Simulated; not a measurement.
# Ni(110) / 4 layers Cu(110) / Ni(110): conductance against the smearing width, part 2 of 2

Wanted: the least effort in the smearing width that serves for the transmission of Ni(110) / 4 layers Cu(110) / Ni(110).

unnamed code; plane-wave DFT, PBE, PAW files, collinear spin; ballistic transport by layer matching (Landauer), zero bias.

So far: The starting structure; Rung 1; Rung 2.

## Step 4: Rung 3

This rung of a ladder sets the smearing width to 0.1 eV.

Contents of input.yaml:

```yaml
crystal:
  lattice:
    - [2.4918442969, 0.0, 0.0]
    - [0.0, 3.524, 0.0]
    - [0.0, 0.0, 22.8225559331]
  atoms:
    - { symbol: Ni, position: [0.0, 0.0, 0.0272958505], spin: 1.0 }
    - { symbol: Ni, position: [0.5, 0.5, 0.0818875514], spin: 1.0 }
    - { symbol: Ni, position: [0.0, 0.0, 0.1364792524], spin: 1.0 }
    - { symbol: Ni, position: [0.5, 0.5, 0.1910709533], spin: 1.0 }
    - { symbol: Ni, position: [0.0, 0.0, 0.2456626543], spin: 1.0 }
    - { symbol: Ni, position: [0.5, 0.5, 0.3002543552], spin: 1.0 }
    - { symbol: Ni, position: [0.0, 0.0, 0.3548460562], spin: 1.0 }
    - { symbol: Cu, position: [0.5, 0.5, 0.41160643] }
    - { symbol: Cu, position: [0.0, 0.0, 0.4705354767] }
    - { symbol: Cu, position: [0.5, 0.5, 0.5294645233] }
    - { symbol: Cu, position: [0.0, 0.0, 0.58839357] }
    - { symbol: Ni, position: [0.5, 0.5, 0.6451539438], spin: 1.0 }
    - { symbol: Ni, position: [0.0, 0.0, 0.6997456448], spin: 1.0 }
    - { symbol: Ni, position: [0.5, 0.5, 0.7543373457], spin: 1.0 }
    - { symbol: Ni, position: [0.0, 0.0, 0.8089290467], spin: 1.0 }
    - { symbol: Ni, position: [0.5, 0.5, 0.8635207476], spin: 1.0 }
    - { symbol: Ni, position: [0.0, 0.0, 0.9181124486], spin: 1.0 }
    - { symbol: Ni, position: [0.5, 0.5, 0.9727041495], spin: 1.0 }
magnetization:
  spin_polarized: true
kpoints:
  mp_grid: { grid: [13, 9, 2] }
hamiltonian:
  xc: pbe
scf:
  occupations: { method: fermi_dirac, width: 0.1 }
output:
  transmission:
    leads: [[0, 1]]
    kmesh: [20, 14]
    e_range: [-0.27, 0.27]
    de: 0.036
```

On the command line:

```sh
$ dft run input.yaml --threads 4 --pin off --max-ram 8192MiB --backend cpu --events-out ev --progress --plain --runs-dir out
```

Numbers of over 12 decimals in the logs are rounded to 6 here.

What it wrote:

```text
[...]
Crystal: 18 atoms, lattice volume = 200.411 Å³
Basis set: ecut = 420 eV, 3903 PW (Γ)
Bands: 206, of which v1, the nominal top of the filled ones, is band 164 counted from 1 (163 counted from 0)
Symmetry: 8 space group operations
[...]
k-points: 70 of 234
[...]
Starting moments: Σ|m| = 14 μB on 14 of 18 sites
[...]
SCF iter   1: F=—  HF=-108245.566041 eV  |F-HF|=—  |Δ(HF+E_count)|=         —  Δρ=2.49e-1 (↑2.24e-1 ↓2.49e-1)  dr2=1.81e3  dr2_m=1.19e1  M=4.324 μB ∫|m|=4.758 μB  β_m=0.30  ethr=3.10e-3  ⟨swp⟩=4.5  Hψ=85621  notcnv=0  defer=1116
[...]
SCF iter  27: F=-108257.037192 eV  HF=-108257.037192 eV  |F-HF|=5.29e-8  |Δ(HF+E_count)|=   1.48e-9  Δρ=2.70e-6 (↑1.09e-6 ↓2.70e-6)  dr2=5.54e-8  dr2_m=1.65e-9  M=8.233 μB ∫|m|=9.465 μB  ethr=7.21e-12  ⟨swp⟩=8.1  Hψ=118940  notcnv=0
SCF 1 converged in 27 iterations: F = -108257.037192 eV  dr2 = 5.54e-8
[...]
transmission: 619 of 6160 steps passed
transmission: 1233 of 6160 steps passed
[...]
transmission: 6160 of 6160 steps passed
SCF converged after 27 iterations
Magnetization: 8.2329 μB (168.1165 up, 159.8835 down)
Absolute magnetization: 9.4781 μB (∫|ρ↑−ρ↓|, with the PAW one-centre terms)
[...]
Per-site moments (μB) at R_I (Å): [(0.666192, 1.027886), (0.667297, 1.027886), (0.668504, 1.027886), (0.664734, 1.027886), (0.658814, 1.027886), (0.604157, 1.027886), (0.437758, 1.027886), (0.00769699, 1.027886), (-0.00357447, 1.027886), (-0.00357447, 1.027886), (0.00769699, 1.027886), (0.437758, 1.027886), (0.604157, 1.027886), (0.658814, 1.027886), (0.664734, 1.027886), (0.668504, 1.027886), (0.667297, 1.027886), (0.666192, 1.027886)]
Free energy (F): -108257.037192 eV
[...]
Internal energy: -108256.231557 eV  (E = F + TS)
E sigma→0 (E₀):  -108256.634374 eV
Entropy (-TS):   -0.805635 eV (-44.758 meV/atom)
Fermi energy:    17.704871 eV
[...]
--- Band table (eV; the first three rows and the last of 140) ---
  k-point 0 ↑: bands = [... 160 lower, 16.9538, 16.9581, 17.0623, 17.0848, 17.1478, 17.1725, 17.1727, 17.2515, ... 38 higher]
  k-point 1 ↑: bands = [... 160 lower, 16.9451, 17.0628, 17.0896, 17.0925, 17.1443, 17.1724, 17.1899, 17.2479, ... 38 higher]
  k-point 2 ↑: bands = [... 160 lower, 16.9204, 16.9707, 17.0603, 17.0876, 17.1012, 17.1517, 17.1951, 17.2171, ... 38 higher]
  k-point 69 ↓: bands = [... 160 lower, 17.9142, 18.0338, 18.0350, 18.1168, 18.4281, 18.4311, 19.2974, 19.2975, ... 38 higher]
--- Transmission ---
  basis      : 79 plane waves across, 35 finite elements along
  points     : 88, standing for a mesh of 20 x 14
[...]
filled         : 13.5 meV under the level at which it is neutral
    channels       : 1.132143e0 up, 3.050000e0 down
[...]
slowest decay  : 0.0560 /Å at (0.5000, 0.5000)
  junction   : crystal 0 to crystal 0, 0.00 to 20.33 Å
    transmission   : 1.022373e0 up, 8.783791e-1 down
[...]
resistance     : 1.9580e-4 Ω µm² beyond half of each lead's own
```

Elapsed: 8.4 min, on 4 threads of Intel Xeon Platinum 8375C at 2.90GHz (Ice Lake), shared host; peak memory 4.1 GiB.

This step gave:

* free energy: -108257.0372 eV
* energy at zero smearing: -108256.6344 eV
* Fermi energy: 17.70 eV
* magnetization: 8.233 μB
* absolute magnetization: 9.478 μB
* cell area: 8.781 Å²
* step of the lead's potential: 8.5 meV
* ballistic conductance of the lead: 1.81e15 S/m²
* estimated errors of the lead's conductance: 0, 4.1, 0.2 % (band edges, k-mesh, distance from neutral)
* lead conductance per cell: 2.051 G₀
* conductance of the junction: 8.38e14 S/m²
* junction conductance per cell: 0.9495 G₀
* estimated errors of the junction's conductance: 0.2, 1, 4.3, 7093, 0 % (energy step, band edges, k-mesh, leads' steps, distance from neutral)
* area resistance that the stack adds (contact term taken off, spin by spin): 0.1958 fΩ m²

Per spin. Table of transmission, zone mean by energy, zero at the Fermi level:

| energy (eV) | T up | T down |
| --- | --- | --- |
| -0.270 | 0.907 | 0.778 |
| -0.234 | 0.953 | 0.797 |
| -0.198 | 0.959 | 0.846 |
| -0.162 | 0.979 | 0.853 |
| -0.126 | 0.990 | 0.860 |
| -0.090 | 0.991 | 0.847 |
| -0.054 | 0.997 | 0.912 |
| -0.018 | 1.01 | 0.908 |
| 0.018 | 1.02 | 0.878 |
| 0.054 | 1.03 | 0.873 |
| 0.090 | 1.03 | 0.852 |
| 0.126 | 1.04 | 0.820 |
| 0.162 | 1.04 | 0.834 |
| 0.198 | 1.05 | 0.829 |
| 0.234 | 1.06 | 0.827 |
| 0.270 | 1.07 | 0.843 |

The lead's potential steps by 8.5 meV from period to period, small in itself. The program estimates the junction's conductance to 4.3 % from the k-mesh, 0 % from the leads' distance from neutral and 7093 % from their steps; more lead layers would test the latter.

## Step 5: Rung 4

This rung of a ladder sets the smearing width to 0.05 eV.

input.yaml: that of step 4 with these lines changed.

```diff
@@ -31,3 +31,3 @@
 scf:
-  occupations: { method: fermi_dirac, width: 0.1 }
+  occupations: { method: fermi_dirac, width: 0.05 }
 output:
```

What it wrote:

```text
[...]
Crystal: 18 atoms, lattice volume = 200.411 Å³
Basis set: ecut = 420 eV, 3903 PW (Γ)
Bands: 206, of which v1, the nominal top of the filled ones, is band 164 counted from 1 (163 counted from 0)
Symmetry: 8 space group operations
[...]
k-points: 70 of 234
[...]
Starting moments: Σ|m| = 14 μB on 14 of 18 sites
[...]
points     : 88, standing for a mesh of 20 x 14
[...]
filled         : 2.0 meV under the level at which it is neutral
    channels       : 1.132143e0 up, 2.950000e0 down
[...]
slowest decay  : 0.0546 /Å at (0.5000, 0.5000)
  junction   : crystal 0 to crystal 0, 0.00 to 20.33 Å
    transmission   : 1.028507e0 up, 8.696791e-1 down
[...]
resistance     : 1.9021e-4 Ω µm² beyond half of each lead's own
[key lines of the parts left out:]
SCF converged after 28 iterations
Magnetization: 8.4438 μB (168.2219 up, 159.7781 down)
Free energy (F): -108256.727861 eV
Fermi energy:    17.709767 eV
```

It took 8.6 min on 4 threads; peak memory 4.1 GiB; 32 min of CPU time.

Numbers from this step:

| Item | Value |
| --- | --- |
| free energy | -108256.7279 eV |
| energy at zero smearing | -108256.6212 eV |
| Fermi energy | 17.71 eV |
| magnetization | 8.444 μB |
| absolute magnetization | 9.740 μB |
| step of the lead's potential | 11.3 meV |
| ballistic conductance of the lead | 1.80e15 S/m² |
| estimated errors of the lead's conductance | 0, 4.1, 0 % (band edges, k-mesh, distance from neutral) |
| lead conductance per cell | 2.044 G₀ |
| junction conductance per cell | 0.9496 G₀ |
| estimated errors of the junction's conductance | 0.1, 0.9, 4.2, 878.6, 0 % (energy step, band edges, k-mesh, leads' steps, distance from neutral) |
| area resistance that the stack adds (contact term taken off, spin by spin) | 0.1902 fΩ m² |

Per spin. The transmission, zone mean by energy, zero at the Fermi level:

| energy (eV) | T up | T down |
| --- | --- | --- |
| -0.270 | 0.943 | 0.755 |
| -0.234 | 0.955 | 0.787 |
| -0.198 | 0.966 | 0.842 |
| -0.162 | 0.989 | 0.833 |
| -0.126 | 0.993 | 0.845 |
| -0.090 | 0.997 | 0.850 |
| -0.054 | 1.00 | 0.905 |
| -0.018 | 1.02 | 0.869 |
| 0.018 | 1.03 | 0.870 |
| 0.054 | 1.03 | 0.865 |
| 0.090 | 1.04 | 0.849 |
| 0.126 | 1.04 | 0.819 |
| 0.162 | 1.05 | 0.830 |
| 0.198 | 1.06 | 0.830 |
| 0.234 | 1.07 | 0.831 |
| 0.270 | 1.08 | 0.858 |

The conductance of the junction is 8.4e14 S/m², 0.011 % over the 8.4e14 S/m² of the last finished run, within the error estimates, leads' steps apart, of 4.3 and 4.2 %. The estimate from the leads' steps, 879 %, is larger still.

## Step 6: Rung 5

This rung of a ladder sets the smearing width to 0.025 eV.

input.yaml: that of step 5 with these lines changed.

```diff
@@ -31,3 +31,3 @@
 scf:
-  occupations: { method: fermi_dirac, width: 0.05 }
+  occupations: { method: fermi_dirac, width: 0.025 }
 output:
```

What it wrote:

```text
[...]
Crystal: 18 atoms, lattice volume = 200.411 Å³
Basis set: ecut = 420 eV, 3903 PW (Γ)
Bands: 206, of which v1, the nominal top of the filled ones, is band 164 counted from 1 (163 counted from 0)
Symmetry: 8 space group operations
[...]
k-points: 70 of 234
[...]
Starting moments: Σ|m| = 14 μB on 14 of 18 sites
[...]
points     : 88, standing for a mesh of 20 x 14
[...]
filled         : 5.1 meV over the level at which it is neutral
    channels       : 1.132143e0 up, 2.900000e0 down
[...]
slowest decay  : 0.0534 /Å at (0.5000, 0.5000)
  junction   : crystal 0 to crystal 0, 0.00 to 20.33 Å
    transmission   : 1.031197e0 up, 8.691102e-1 down
[...]
resistance     : 1.8719e-4 Ω µm² beyond half of each lead's own
[key lines of the parts left out:]
SCF converged after 27 iterations
Magnetization: 8.5499 μB (168.2750 up, 159.7250 down)
Free energy (F): -108256.647228 eV
Fermi energy:    17.712774 eV
```

Elapsed: 8.9 min, on 4 threads; peak memory 4.1 GiB.

This step gave:

```yaml
free_energy: -108256.6472 eV
energy_at_zero_smearing: -108256.6203 eV
magnetization: 8.550 μB
absolute_magnetization: 9.857 μB
step_of_the_lead_s_potential: 13.3 meV
estimated_errors_of_the_lead_s_conductance: 0, 4.1, 0.1 % (band edges, k-mesh, distance from neutral)
lead_conductance_per_cell: 2.041 G₀
conductance_of_the_junction: 8.37e14 S/m²
junction_conductance_per_cell: 0.9487 G₀
estimated_errors_of_the_junction_s_conductance: 0.1, 0.3, 4.2, 1984, 0 % (energy step, band edges, k-mesh, leads' steps, distance from neutral)
area_resistance_that_the_stack_adds_contact_term_taken_off_spin_by_spin: 0.1872 fΩ m²
```

The conductance of the junction is 8.4e14 S/m², 0.093 % under the 8.4e14 S/m² of the last finished run, within the error estimates, leads' steps apart, of 4.2 and 4.2 %. The estimate from the leads' steps, 1984 %, is larger still.

## Step 7: All levels side by side

Times are for 4 threads of Intel Xeon Platinum 8375C at 2.90GHz (Ice Lake), shared host. The series side by side:

| no. | rung (eV) | conductance of the junction (S/m²) | area resistance that the stack adds (contact term taken off, spin by spin) (fΩ m²) | time | memory (GiB) |
| --- | --- | --- | --- | --- | --- |
| 1 | 0.025 | 8.37e14 | 0.1872 | 8.9 min | 4.1 |
| 2 | 0.05 | 8.38e14 | 0.1902 | 8.6 min | 4.1 |
| 3 | 0.1 | 8.38e14 | 0.1958 | 8.4 min | 4.1 |

The runs together, line t_junction_0_up. Table of t_junction_0_up by energy, zero at the Fermi level:

| energy (eV) | 0.025 | 0.05 | 0.1 |
| --- | --- | --- | --- |
| -0.270 | 0.965 | 0.943 | 0.907 |
| -0.234 | 0.961 | 0.955 | 0.953 |
| -0.198 | 0.975 | 0.966 | 0.959 |
| -0.162 | 0.992 | 0.989 | 0.979 |
| -0.126 | 0.994 | 0.993 | 0.990 |
| -0.090 | 1.00 | 0.997 | 0.991 |
| -0.054 | 1.01 | 1.00 | 0.997 |
| -0.018 | 1.01 | 1.02 | 1.01 |
| 0.018 | 1.03 | 1.03 | 1.02 |
| 0.054 | 1.03 | 1.03 | 1.03 |
| 0.090 | 1.04 | 1.04 | 1.03 |
| 0.126 | 1.04 | 1.04 | 1.04 |
| 0.162 | 1.05 | 1.05 | 1.04 |
| 0.198 | 1.06 | 1.06 | 1.05 |
| 0.234 | 1.08 | 1.07 | 1.06 |
| 0.270 | 1.08 | 1.08 | 1.07 |

## Step 8: Results

| Quantity | Value |
| --- | --- |
| conductance, smearing width 0.1 | 0.8378×10¹⁵ S/m² |
| conductance, smearing width 0.05 | 0.8379×10¹⁵ S/m² |
| conductance, smearing width 0.025 | 0.8371×10¹⁵ S/m² |

**Reading.** Over the ladder the conductance spans 3.4 %. Distance from the last rung (0.025, 8.9 min): 0.4: 0.42 % in 7.9 min; 0.2: 2.9 % in 8 min; 0.1: 0.082 % in 8.4 min; 0.05: 0.093 % in 8.6 min. From 0.1 on, every rung lies within 2 % of the last, and the time hardly differs. The area resistance, a difference of two terms and so more sensitive, spans 0.187 to 0.196 fΩ m² over the rungs at advised settings. The last rung is a reference, not a proven limit, and errors from the settings that all rungs share don't show in this ladder. One magnetic start was tried, and the two spins conduct in parallel without mixing. Among the rungs at advised settings, the program's estimate of the error from the leads' steps alone runs to 7093 %, although the steps are small; only longer leads would test it. Cu(110) is compressed by 2.5 % in plane to fit Ni(110), at its own atomic volume.

[Logs are printed without paths, hosts, clocks, repeated set-up lines and the standing remarks that a program may print on its own settings, such as how far it seeks lower states.]

[Hosts, paths, dates, database ids (printed as entryN), source tags and the programs' standing remarks are cut or masked in the printed files.]
